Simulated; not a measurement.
# Calculated records

```
SbP (model cell, started as CsCl type): the cell at rest
1.0
     3.40733    0.00000    0.00000
     0.00000    3.40733    0.00000
     0.00000    0.00000    3.40733
Sb P
1 1
Direct
  0.00000 0.00000 0.00000
  0.50000 0.50000 0.50000
# method: DFT PBEsol, scalar-relativistic, plane waves, PAW
# program: unnamed code
# settings of one run: cutoff 420 eV, 12×12×12 k-mesh, Methfessel-Paxton occupations, smearing width 0.15 eV
# cost: 4 runs, 6.4 s in all on 4 threads of Arm Neoverse V2, shared host (the runs of this entry)
# notes: The structure was built from a prototype and need not be the compound’s stable phase. Spin-orbit coupling is left out, which can matter for the heavy elements here. The starting cell was built on a prototype and not taken from a measurement, so the phase need not exist.
# space group after relaxation (within 0.01 Å): Pm-3m
# lattice constant a: 3.407 Å
# lattice constant b: 3.407 Å
# lattice constant c: 3.407 Å
# volume per atom: 19.8 Å³
```

[Logs are printed without paths, hosts, clocks, repeated set-up lines and the standing remarks that a program may print on its own settings, such as how far it seeks lower states.]

[Hosts, paths, dates, database ids (printed as entryN), source tags and the programs' standing remarks are cut or masked in the printed files.]
